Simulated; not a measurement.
# The stack of stanene under honeycomb InSb, upper layer turned by 180° between two gates, part 3 of 4

Aim: charge, voltage and capacitance of the stack of stanene under honeycomb InSb, upper layer turned by 180° in a field-effect set-up.

Plane-wave DFT, PBE-D3(BJ), built-in PAW.

So far. Step 7 (Gated layer, added electrons -7×10¹³ per cm²): Against the uncharged case this takes -2.38 V.

### Step 8. Gated layer, added electrons -11×10¹³ per cm²

The input, input.yaml:

```yaml
crystal:
  lattice:
    - [4.7198663252, 0.0, 0.0]
    - [-2.3599331626, 4.0875241401, 0.0]
    - [0.0, 0.0, 38.897897272]
  atoms:
    - { symbol: Sn, position: [0.6666666667, 0.3333333333, 0.4447541182] }
    - { symbol: Sn, position: [0.3333333333, 0.6666666667, 0.4721718023] }
    - { symbol: Sb, position: [0.6666666667, 0.3333333333, 0.5297387108] }
    - { symbol: In, position: [0.0, 0.0, 0.5552458818] }
  periodic: [true, true, false]
  symmetry: { detect: true }
total_charge: 0.212218
kpoints:
  mp_grid: { grid: [60, 60, 1] }
  band_path:
    path: [[0, 0, 0], [0.5, 0, 0], [0.33333333, 0.33333333, 0], [0, 0, 0]]
    npoints: 16
hamiltonian:
  xc: pbe
  dispersion: d3bj
scf:
  occupations: { method: fermi_dirac, width: 0.02585 }
  convergence: { dr2_threshold: 1.0e-10 }
output:
  forces: true
  eigenvalues: true
  write_potential: true
  write_density: true
  volumetric_format: npy
external_charges:
  - { charge: 0, barrier: 10, axis: 3, height: 25.098, sigma: 0.25 }
  - { charge: -0.106109, axis: 3, height: 26.598, sigma: 0.5 }
  - { charge: 0, barrier: 10, axis: 3, height: 13.8, sigma: 0.25 }
  - { charge: -0.106109, axis: 3, height: 12.3, sigma: 0.5 }
```

On the command line:

```bash
$ dft run input.yaml --threads 4 --pin off --max-ram 12288MiB --backend cpu --events-out ev --progress --plain --runs-dir out
```

Numbers of over 12 decimals in the logs are rounded to 6 here.

Output:

```text
[...]
Crystal: 4 atoms, lattice volume = 750.440 Å³
Basis set: ecut = 420 eV, 14655 PW (Γ), exchange–correlation on 64×64×540 points (8 copies of the dense FFT grid, shifted against one another)
Bands: 34, of which v1, the nominal top of the filled ones, is band 28 counted from 1 (27 counted from 0)
Symmetry: 6 space group operations
[...]
k-points: 331 of 3600 (time reversal used)
[...]
--- Band table (eV; the first three rows and the last of 331) ---
  k-point 0: bands = [... 24 lower, -8.5860, -8.5860, -7.5792, -7.4837, -7.4837, -6.6604, -4.9428, -4.9428, ... 2 higher]
  k-point 1: bands = [... 24 lower, -8.5918, -8.5795, -7.7285, -7.4857, -7.3354, -6.6510, -5.0230, -4.9364, ... 2 higher]
  k-point 2: bands = [... 24 lower, -8.6088, -8.5627, -7.9126, -7.4917, -7.1540, -6.6220, -5.1352, -4.9172, ... 2 higher]
  k-point 330: bands = [... 24 lower, -10.4969, -10.1846, -9.3801, -7.3196, -7.0220, -6.1405, -3.5996, -3.5268, ... 2 higher]
[key lines of the parts left out:]
SCF converged after 12 iterations
Free energy (F): -24129.340084 eV
Fermi energy:    -7.418579 eV
```

The job ended after 7 min (4 threads of Arm Neoverse V1, shared host; peak memory 5.3 GiB).

Against the uncharged case this takes -3.74 V.

### Step 9. Gated layer, added electrons 2×10¹³ per cm²

input.yaml, the sections that differ from step 8:

```yaml
total_charge: -0.038586
output:
  forces: true
  eigenvalues: true
  dos: { projected: true, e_range: [-3, 3], de: 0.01 }
  write_potential: true
  write_density: true
  volumetric_format: npy
  elf: true
external_charges:
  - { charge: 0, barrier: 10, axis: 3, height: 25.098, sigma: 0.25 }
  - { charge: 0.019293, axis: 3, height: 26.598, sigma: 0.5 }
  - { charge: 0, barrier: 10, axis: 3, height: 13.8, sigma: 0.25 }
  - { charge: 0.019293, axis: 3, height: 12.3, sigma: 0.5 }
# crystal, kpoints, hamiltonian, scf: as in step 8
```

Output:

```text
[...]
Crystal: 4 atoms, lattice volume = 750.440 Å³
Basis set: ecut = 420 eV, 14655 PW (Γ), exchange–correlation on 64×64×540 points (8 copies of the dense FFT grid, shifted against one another)
Bands: 34, of which v1, the nominal top of the filled ones, is band 28 counted from 1 (27 counted from 0)
Symmetry: 6 space group operations
[...]
k-points: 331 of 3600 (time reversal used)
[...]
--- Band table (eV; the first three rows and the last of 331) ---
  k-point 0: bands = [... 24 lower, -4.2745, -4.2745, -3.3235, -3.1850, -3.1850, -2.5738, -0.9270, -0.6622, ... 2 higher]
  k-point 1: bands = [... 24 lower, -4.2803, -4.2703, -3.4543, -3.1870, -3.0596, -2.5591, -0.9419, -0.6707, ... 2 higher]
  k-point 2: bands = [... 24 lower, -4.2973, -4.2600, -3.6347, -3.1933, -2.8970, -2.5131, -0.9879, -0.6856, ... 2 higher]
  k-point 330: bands = [... 24 lower, -6.2008, -5.9078, -5.1513, -3.0896, -2.8578, -2.0111, 0.5058, 0.5193, ... 2 higher]
[key lines of the parts left out:]
SCF converged after 12 iterations
Free energy (F): -24130.617329 eV
Fermi energy:    -2.980397 eV
```

It took 6.7 min on 4 threads; peak memory 5.3 GiB; 27 min of CPU time.

Against the uncharged case this takes +0.69 V.

### Step 10. Gated layer, added electrons 6×10¹³ per cm²

input.yaml, as its differences from that of step 9:

```diff
@@ -12,3 +12,3 @@
   symmetry: { detect: true }
-total_charge: -0.038586
+total_charge: -0.115756
 kpoints:
@@ -34,4 +34,4 @@
   - { charge: 0, barrier: 10, axis: 3, height: 25.098, sigma: 0.25 }
-  - { charge: 0.019293, axis: 3, height: 26.598, sigma: 0.5 }
+  - { charge: 0.057878, axis: 3, height: 26.598, sigma: 0.5 }
   - { charge: 0, barrier: 10, axis: 3, height: 13.8, sigma: 0.25 }
-  - { charge: 0.019293, axis: 3, height: 12.3, sigma: 0.5 }
+  - { charge: 0.057878, axis: 3, height: 12.3, sigma: 0.5 }
```

Output:

```text
[...]
Crystal: 4 atoms, lattice volume = 750.440 Å³
Basis set: ecut = 420 eV, 14655 PW (Γ), exchange–correlation on 64×64×540 points (8 copies of the dense FFT grid, shifted against one another)
Bands: 34, of which v1, the nominal top of the filled ones, is band 28 counted from 1 (27 counted from 0)
Symmetry: 6 space group operations
[...]
k-points: 331 of 3600 (time reversal used)
[...]
--- Band table (eV; the first three rows and the last of 331) ---
  k-point 0: bands = [... 24 lower, -3.0004, -3.0004, -2.0683, -1.9138, -1.9138, -1.3683, 0.2059, 0.6043, ... 2 higher]
  k-point 1: bands = [... 24 lower, -3.0061, -2.9971, -2.1922, -1.9159, -1.7977, -1.3509, 0.1996, 0.5838, ... 2 higher]
  k-point 2: bands = [... 24 lower, -3.0232, -2.9892, -2.3705, -1.9222, -1.6453, -1.2959, 0.1775, 0.5388, ... 2 higher]
  k-point 330: bands = [... 24 lower, -4.9338, -4.6407, -3.8987, -1.8434, -1.6261, -0.7919, 1.6809, 1.7238, ... 2 higher]
[key lines of the parts left out:]
SCF converged after 13 iterations
Free energy (F): -24130.805102 eV
Fermi energy:    -1.692923 eV
```

The job ended after 8 min (4 threads; peak memory 5.3 GiB).

Against the uncharged case this takes +1.98 V.

### Step 11. The series together

This step: plane-wave DFT, PBE-D3(BJ), built-in PAW; charging by gates.

The potential behind each gate is read from every run and counted from the uncharged case.

Voltage on the gate against the layer's Fermi level, from the uncharged case, mean of the two gates. Gate voltage against added electrons:

```csv
added electrons (10¹³ per cm²),gate voltage (V)
-11.00,-3.74
-7.00,-2.38
-4.00,-1.37
-2.00,-0.694
-1.00,-0.353
0.00,0
2.00,0.693
6.00,1.98
```

Charge step over voltage step between neighbouring densities. The total capacitance by added electrons:

```csv
added electrons (10¹³ per cm²),total capacitance (µF/cm²)
-9.00,4.70
-5.50,4.75
-3.00,4.74
-1.50,4.69
-0.50,4.54
1.00,4.62
4.00,4.98
```

By hand: 10¹³ electrons per cm² are 0.001 e/Å², which by Gauss's law end a field of 0.181 V/Å. At 11×10¹³ holes per cm², shared by two gates, the field towards a gate is 0.995 V/Å, which over the 5 Å from the outer atoms would drop 4.98 V; the run needs 3.74 V.

### Step 12. Varying the input

This step: plane-wave DFT, PBE-D3(BJ), built-in PAW.

A run with a changed input: it repeats the earlier run at -1 × 10¹³ added electrons per cm² with kpoints.mp_grid.grid from [60, 60, 1] to [6, 6, 1].

input.yaml, the sections that differ from step 10:

```yaml
total_charge: 0.019292
kpoints:
  mp_grid: { grid: [6, 6, 1] }
  band_path:
    path: [[0, 0, 0], [0.5, 0, 0], [0.33333333, 0.33333333, 0], [0, 0, 0]]
    npoints: 16
output:
  forces: true
  eigenvalues: true
  write_potential: true
  write_density: true
  volumetric_format: npy
external_charges:
  - { charge: 0, barrier: 10, axis: 3, height: 25.098, sigma: 0.25 }
  - { charge: -0.009646, axis: 3, height: 26.598, sigma: 0.5 }
  - { charge: 0, barrier: 10, axis: 3, height: 13.8, sigma: 0.25 }
  - { charge: -0.009646, axis: 3, height: 12.3, sigma: 0.5 }
# crystal, hamiltonian, scf: as in step 10
```

Output:

```text
[...]
Crystal: 4 atoms, lattice volume = 750.440 Å³
Basis set: ecut = 420 eV, 14655 PW (Γ), exchange–correlation on 64×64×540 points (8 copies of the dense FFT grid, shifted against one another)
Bands: 34, of which v1, the nominal top of the filled ones, is band 28 counted from 1 (27 counted from 0)
Symmetry: 6 space group operations
[...]
k-points: 7 of 36 (time reversal used)
[...]
SCF iter  12: F=-24130.396241 eV  HF=-24130.396241 eV  |F-HF|=1.80e-9  |Δ(HF+E_count)|=   2.07e-9  Δρ=6.13e-8  dr2=3.82e-11  ethr=1.00e-12  ⟨swp⟩=21.7  Hψ=1995  notcnv=0
SCF 1 converged in 12 iterations: F = -24130.396241 eV  dr2 = 3.82e-11
[...]
SCF converged after 12 iterations
Free energy (F): -24130.396241 eV
[...]
Internal energy: -24130.393740 eV  (E = F + TS)
E sigma→0 (E₀):  -24130.394991 eV
Entropy (-TS):   -0.002501 eV (-0.625 meV/atom)
Fermi energy:    -4.049240 eV
[...]
--- Forces (eV/Å), atoms and charges each counted from 1 ---
  atom   1  Sn     0.00000000    -0.00000000     0.06950084
  atom   2  Sn     0.00000000     0.00000000    -0.07463060
  atom   3  Sb     0.00000000     0.00000000     0.05678619
  atom   4  In     0.00000000    -0.00000000    -0.05457615
  external charge   1     0.00000000     0.00000000     0.02305289
  external charge   2     0.00000000     0.00000000    -0.00043703
  external charge   3     0.00000000     0.00000000    -0.02013176
  external charge   4     0.00000000     0.00000000     0.00043690
  max |Σ_I F_I| component, the external charges' with the atoms': 1.27e-6 eV/Å
--- Band table (eV; the first three rows and the last of 7) ---
  k-point 0: bands = [... 24 lower, -5.2332, -5.2332, -4.2641, -4.1362, -4.1362, -3.4851, -1.8001, -1.6134, ... 2 higher]
  k-point 1: bands = [... 24 lower, -6.1009, -5.6603, -4.8493, -4.3620, -3.3155, -2.7604, -2.2152, -1.6152, ... 2 higher]
  k-point 2: bands = [... 24 lower, -6.7442, -6.2330, -4.9153, -4.8076, -3.8704, -2.9410, -2.0619, -1.5411, ... 2 higher]
  k-point 6: bands = [... 24 lower, -7.1613, -6.8525, -6.0916, -4.0332, -3.7970, -2.9268, -0.3955, -0.3875, ... 2 higher]
```

The job ended after 22 s (4 threads; peak memory 1.4 GiB).

```csv
quantity,this run,earlier run,difference
"potential beyond the upper barrier and gate, less the barrier, from the Fermi level (eV)",3.978,3.964,0.014
```

It moves by +0.0135 eV.

The change shows in the results, which are not taken further.

### Step 13. Varying the input

Another changed input: it repeats the earlier run at -1 × 10¹³ added electrons per cm² with kpoints.mp_grid.grid from [60, 60, 1] to [12, 12, 1].

input.yaml, as its differences from that of step 12:

```diff
@@ -14,3 +14,3 @@
 kpoints:
-  mp_grid: { grid: [6, 6, 1] }
+  mp_grid: { grid: [12, 12, 1] }
   band_path:
```

Output:

```text
[...]
Crystal: 4 atoms, lattice volume = 750.440 Å³
Basis set: ecut = 420 eV, 14655 PW (Γ), exchange–correlation on 64×64×540 points (8 copies of the dense FFT grid, shifted against one another)
Bands: 34, of which v1, the nominal top of the filled ones, is band 28 counted from 1 (27 counted from 0)
Symmetry: 6 space group operations
[...]
k-points: 19 of 144 (time reversal used)
[...]
SCF iter  12: F=-24130.413095 eV  HF=-24130.413095 eV  |F-HF|=1.56e-9  |Δ(HF+E_count)|=   2.92e-9  Δρ=6.53e-8  dr2=3.21e-11  ethr=1.00e-12  ⟨swp⟩=25.7  Hψ=5713  notcnv=0
SCF 1 converged in 12 iterations: F = -24130.413095 eV  dr2 = 3.21e-11
[...]
SCF converged after 12 iterations
Free energy (F): -24130.413095 eV
[...]
Internal energy: -24130.410986 eV  (E = F + TS)
E sigma→0 (E₀):  -24130.412040 eV
Entropy (-TS):   -0.002110 eV (-0.527 meV/atom)
Fermi energy:    -4.036526 eV
[...]
--- Forces (eV/Å), atoms and charges each counted from 1 ---
  atom   1  Sn     0.00000000    -0.00000000     0.00908978
  atom   2  Sn     0.00000000     0.00000000     0.00378237
  atom   3  Sb     0.00000000     0.00000000     0.01568295
  atom   4  In     0.00000000    -0.00000000    -0.03150935
  external charge   1     0.00000000     0.00000000     0.02282360
  external charge   2     0.00000000     0.00000000    -0.00043702
  external charge   3     0.00000000     0.00000000    -0.01986847
  external charge   4     0.00000000     0.00000000     0.00043689
  max |Σ_I F_I| component, the external charges' with the atoms': 7.38e-7 eV/Å
--- Band table (eV; the first three rows and the last of 19) ---
  k-point 0: bands = [... 24 lower, -5.2435, -5.2435, -4.2787, -4.1512, -4.1512, -3.4924, -1.8018, -1.6252, ... 2 higher]
  k-point 1: bands = [... 24 lower, -5.3756, -5.3161, -4.9777, -4.2058, -3.4786, -3.1354, -2.1890, -1.5527, ... 2 higher]
  k-point 2: bands = [... 24 lower, -6.1128, -5.6704, -4.8581, -4.3771, -3.3260, -2.7699, -2.2234, -1.6226, ... 2 higher]
  k-point 18: bands = [... 24 lower, -7.1664, -6.8700, -6.1029, -4.0400, -3.7969, -2.9388, -0.4025, -0.3945, ... 2 higher]
```

Wall time 37 s (4 threads); peak memory 1.4 GiB; 2.5 min of CPU time.

```csv
quantity,this run,earlier run,difference
"potential beyond the upper barrier and gate, less the barrier, from the Fermi level (eV)",3.974,3.964,0.010
```

It moves by +0.0101 eV.

The change shows in the results, which are not taken further.

### Step 14. A changed input

Another changed input: it repeats the earlier run at -1 × 10¹³ added electrons per cm² with kpoints.mp_grid.grid from [60, 60, 1] to [24, 24, 1].

input.yaml, as its differences from that of step 13:

```diff
@@ -14,3 +14,3 @@
 kpoints:
-  mp_grid: { grid: [12, 12, 1] }
+  mp_grid: { grid: [24, 24, 1] }
   band_path:
```

Output:

```text
[...]
Crystal: 4 atoms, lattice volume = 750.440 Å³
Basis set: ecut = 420 eV, 14655 PW (Γ), exchange–correlation on 64×64×540 points (8 copies of the dense FFT grid, shifted against one another)
Bands: 34, of which v1, the nominal top of the filled ones, is band 28 counted from 1 (27 counted from 0)
Symmetry: 6 space group operations
[...]
k-points: 61 of 576 (time reversal used)
[...]
SCF iter  12: F=-24130.414206 eV  HF=-24130.414206 eV  |F-HF|=1.38e-9  |Δ(HF+E_count)|=   6.64e-9  Δρ=5.32e-8  dr2=2.41e-11  ethr=1.00e-12  ⟨swp⟩=26.5  Hψ=18412  notcnv=0
SCF 1 converged in 12 iterations: F = -24130.414206 eV  dr2 = 2.41e-11
[...]
SCF converged after 12 iterations
Free energy (F): -24130.414206 eV
[...]
Internal energy: -24130.412420 eV  (E = F + TS)
E sigma→0 (E₀):  -24130.413313 eV
Entropy (-TS):   -0.001786 eV (-0.447 meV/atom)
Fermi energy:    -4.029612 eV
[...]
--- Forces (eV/Å), atoms and charges each counted from 1 ---
  atom   1  Sn     0.00000000    -0.00000000    -0.00773686
  atom   2  Sn     0.00000000     0.00000000     0.01581193
  atom   3  Sb     0.00000000     0.00000000     0.01586369
  atom   4  In     0.00000000    -0.00000000    -0.02688320
  external charge   1     0.00000000     0.00000000     0.02280415
  external charge   2     0.00000000     0.00000000    -0.00043702
  external charge   3     0.00000000     0.00000000    -0.01985900
  external charge   4     0.00000000     0.00000000     0.00043689
  max |Σ_I F_I| component, the external charges' with the atoms': 5.72e-7 eV/Å
--- Band table (eV; the first three rows and the last of 61) ---
  k-point 0: bands = [... 24 lower, -5.2479, -5.2479, -4.2835, -4.1558, -4.1558, -3.4956, -1.8037, -1.6291, ... 2 higher]
  k-point 1: bands = [... 24 lower, -5.2832, -5.2248, -4.6898, -4.1688, -3.7773, -3.4096, -1.9455, -1.6002, ... 2 higher]
  k-point 2: bands = [... 24 lower, -5.3800, -5.3204, -4.9821, -4.2105, -3.4829, -3.1392, -2.1916, -1.5555, ... 2 higher]
  k-point 60: bands = [... 24 lower, -7.1696, -6.8748, -6.1072, -4.0423, -3.7993, -2.9428, -0.4060, -0.3973, ... 2 higher]
```

Run time: 90 s. Hardware: 4 threads; peak memory 1.8 GiB.

```
                                                                                quantity  this run  earlier run  difference
potential beyond the upper barrier and gate, less the barrier, from the Fermi level (eV)     3.968        3.964      0.0033
```

Nothing in the table moves by 0.01 in its unit.

The change did no harm here.

(Part 3 of 4 ends here.)

[Logs are printed without paths, hosts, clocks, repeated set-up lines and the standing remarks that a program may print on its own settings, such as how far it seeks lower states.]

[Hosts, paths, dates, database ids (printed as entryN), source tags and the programs' standing remarks are cut or masked in the printed files.]

[Maps of the electrostatic potential energy from the program leave out the sawtooth potential of an applied field or a dipole correction, so their vacuum need not be flat; planar profiles and work functions include it.]
